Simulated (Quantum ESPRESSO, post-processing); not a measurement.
# 1T-CrSe2, 1 layer: vacuum convergence, part 3 of 3

Wanted: the cheapest sound input for 1T-CrSe2, 1 layer, from a series that sets result against time.

Quantum ESPRESSO 7.5; plane-wave DFT, PBE, SPMS norm-conserving pseudopotentials.

So far. Step 9 (Electrostatic potential): Counted from each run's own zero (the Fermi level), the vacuum level differs from the first run's by +0 meV. Step 11 (Potential by pp.x): Counted from each run's own zero (the Fermi level), the vacuum level differs from the first run's by -1 meV.

## Step 12: Ground state: 8 Å of vacuum

Input file c10.in:

```
&control
  prefix = 'c10'
  outdir = './out'
  pseudo_dir = './pseudo'
  calculation = 'scf'
  tprnfor = .true.
/
&system
  ibrav = 0
  nat = 3
  ntyp = 2
  ecutwfc = 60
  ecutrho = 240
  occupations = 'smearing'
  smearing = 'fd'
  degauss = 0.004
  nspin = 2
  starting_magnetization(2) = 0.5
/
&electrons
  conv_thr = 1e-07
  mixing_beta = 0.4
  electron_maxstep = 120
  mixing_mode = 'local-TF'
/
ATOMIC_SPECIES
  Se  78.9710  34_Se_16_1.9_2.1_pbe_n_v1.0.upf
  Cr  51.9961  24_Cr_14_1.7_2.1_pbe_n_v1.0.upf
CELL_PARAMETERS angstrom
  3.21000000000000 0.00000000000000 0.00000000000000
  -1.60500000000000 2.77994154614805 0.00000000000000
  0.00000000000000 0.00000000000000 11.26872513374863
ATOMIC_POSITIONS crystal
  Se  0.666666666667 0.333333333333 0.354964732259
  Cr  0.000000000000 0.000000000000 0.500000000000
  Se  0.333333333333 0.666666666667 0.645035267741
K_POINTS automatic
  12 12 1 0 0 0
```

Run with:

```sh
OMP_NUM_THREADS=1 mpirun -n 4 pw.x -nk 4 -in c10.in > c10.out
```

The log of the run:

```text
[banner, memory and clock lines left out]
Program PWSCF v.7.5 starts
[...]
Message from routine setup:
[...]
number of electrons       =        46.00
     number of Kohn-Sham states=           28
     kinetic-energy cutoff     =      60.0000  Ry
     charge density cutoff     =     240.0000  Ry
[...]
number of k points=    19  Fermi-Dirac smearing, width (Ry)=  0.0040
[...]
Dense  grid:    42483 G-vectors     FFT dimensions: (  30,  30, 108)
[...]
Starting wfcs are   28 randomized atomic wfcs
[...]
estimated scf accuracy    <       0.91947391 Ry
     total magnetization       =     2.36 Bohr mag/cell
     absolute magnetization    =     3.47 Bohr mag/cell
[...]
estimated scf accuracy    <       0.17934851 Ry
     total magnetization       =     2.49 Bohr mag/cell
     absolute magnetization    =     3.70 Bohr mag/cell
[...]
estimated scf accuracy    <       0.04436120 Ry
     total magnetization       =     2.43 Bohr mag/cell
     absolute magnetization    =     3.52 Bohr mag/cell
[...]
estimated scf accuracy    <       0.00295661 Ry
     total magnetization       =     2.32 Bohr mag/cell
     absolute magnetization    =     3.05 Bohr mag/cell
[...]
estimated scf accuracy    <       0.00189850 Ry
     total magnetization       =     2.35 Bohr mag/cell
     absolute magnetization    =     3.04 Bohr mag/cell
[...]
estimated scf accuracy    <       0.00032542 Ry
     total magnetization       =     2.35 Bohr mag/cell
     absolute magnetization    =     2.95 Bohr mag/cell
[...]
estimated scf accuracy    <       0.00030265 Ry
     total magnetization       =     2.36 Bohr mag/cell
     absolute magnetization    =     2.94 Bohr mag/cell
[...]
estimated scf accuracy    <       0.00003455 Ry
     total magnetization       =     2.35 Bohr mag/cell
     absolute magnetization    =     2.94 Bohr mag/cell
[...]
estimated scf accuracy    <       0.00000258 Ry
     total magnetization       =     2.35 Bohr mag/cell
     absolute magnetization    =     2.95 Bohr mag/cell
[...]
estimated scf accuracy    <       0.00000021 Ry
     total magnetization       =     2.35 Bohr mag/cell
     absolute magnetization    =     2.95 Bohr mag/cell
[...]
estimated scf accuracy    <       0.00000049 Ry
     total magnetization       =     2.35 Bohr mag/cell
     absolute magnetization    =     2.95 Bohr mag/cell
[...]
the Fermi energy is     4.8618 ev
!    total energy              =    -632.48248718 Ry
     estimated scf accuracy    <          2.1E-09 Ry
     smearing contrib. (-TS)   =      -0.00191948 Ry
     internal energy E=F+TS    =    -632.48056770 Ry
[...]
one-electron contribution =   -1182.48393769 Ry
     hartree contribution      =     591.34689427 Ry
     xc contribution           =    -110.64881636 Ry
     ewald contribution        =      69.30529208 Ry
     total magnetization       =     2.35 Bohr mag/cell
     absolute magnetization    =     2.95 Bohr mag/cell
     convergence has been achieved in  12 iterations
[...]
Total force =     0.006427     Total SCF correction =     0.000047
[...]
```

Wall time 24 s (4 MPI ranks of Arm Neoverse V2, shared host); peak memory 0.42 GiB; 96 s of CPU time.

Read from the output:

* free energy: -8605.3626 eV
* energy at zero smearing: -8605.3496 eV
* Fermi energy: 4.862 eV
* absolute magnetization: 2.95 μB

The program's own clock; routines nest. Time by routine:

| routine | wall time (s) | calls |
| --- | --- | --- |
| PWSCF | 23.5 | 1 |
| electrons | 22.34 | 1 |
| c_bands | 17.59 | 12 |
| cegterg | 15.31 | 120 |
| h_psi | 12.63 | 446 |
| fftw | 11.98 | 19210 |
| vloc_psi | 10.9 | 446 |
| sum_band | 2.53 | 12 |
| mix_rho | 1.36 | 12 |
| calbec | 0.95 | 486 |
| init_run | 0.86 | 1 |
| h_psi:calbec | 0.84 | 446 |
| add_vuspsi | 0.84 | 446 |
| v_of_rho | 0.82 | 13 |

## Step 13: Potential by pp.x

Input file c10.pot.in:

```
&inputpp
  prefix = 'c10'
  outdir = './out'
  filplot = 'c10.pot.dat'
  plot_num = 11
/
```

Run with:

```sh
OMP_NUM_THREADS=1 mpirun -n 4 pp.x -in c10.pot.in > c10.pot.out
```

Run time: 0.68 s. Hardware: 4 MPI ranks; peak memory 0.11 GiB.

This step gave:

* potential in the middle of the vacuum, over the Fermi level: 5.054 eV

Counted from each run's own zero (the Fermi level), the vacuum level differs from the first run's by -8 meV.

## Step 14: The series side by side

All levels:

| level | vacuum level over the Fermi level (eV) | its change from the first (meV) | energy from the first (meV an atom) | SCF iterations | wall time (s) | peak memory (GiB) | CPU time (s) |
| --- | --- | --- | --- | --- | --- | --- | --- |
| 24 Å of vacuum | 5.061 | 0 | 0 | 15 | 72.05 | 0.8 | 287.9 |
| 18 Å of vacuum | 5.061 | -0.08887 | -0.01034 | 13 | 49.77 | 0.66 | 198.8 |
| 14 Å of vacuum | 5.061 | -0.3508 | 0.004898 | 13 | 41.15 | 0.62 | 164.3 |
| 12 Å of vacuum | 5.062 | 0.4902 | -0.01177 | 12 | 32.29 | 0.52 | 128.8 |
| 10 Å of vacuum | 5.061 | -0.5621 | 0.1304 | 12 | 27.71 | 0.47 | 110.5 |
| 8 Å of vacuum | 5.054 | -7.889 | 0.2861 | 12 | 24.02 | 0.42 | 95.79 |

## Step 15: Summary of results

| Item | Value |
| --- | --- |
| vacuum level over the Fermi level, 24 Å of vacuum | 5.061 eV |
| cheapest step of the main series that, with all steps before it, keeps the vacuum level within 20 meV of the first | 8 Å of vacuum: -8 meV, 96 s of CPU time against 4.8 min |
| setting with the largest shift of the level | 8 Å of vacuum: -8 meV |

**Reading.** The cheapest step of the main series that, with all steps before it, keeps the vacuum level within 20 meV of the first is 8 Å of vacuum: -8 meV, 96 s of CPU time against 4.8 min. Over the series the energy moves by up to 0.286 meV an atom and the vacuum level by up to 8 meV. The level is read in the middle of the vacuum, where a short gap still holds the tails of both faces. The times come from a shared host and are rough. Peak memory is sampled during the run and can miss the peak. The geometry is as built, not relaxed.

[Logs are printed without paths, hosts, clocks, repeated set-up lines and the standing remarks that a program may print on its own settings, such as how far it seeks lower states.]

[Hosts, paths, dates, database ids (printed as entryN), source tags and the programs' standing remarks are cut or masked in the printed files.]

[Maps of the electrostatic potential energy from the unnamed code leave out the sawtooth potential of an applied field or a dipole correction, so their vacuum need not be flat; planar profiles and work functions include it.]
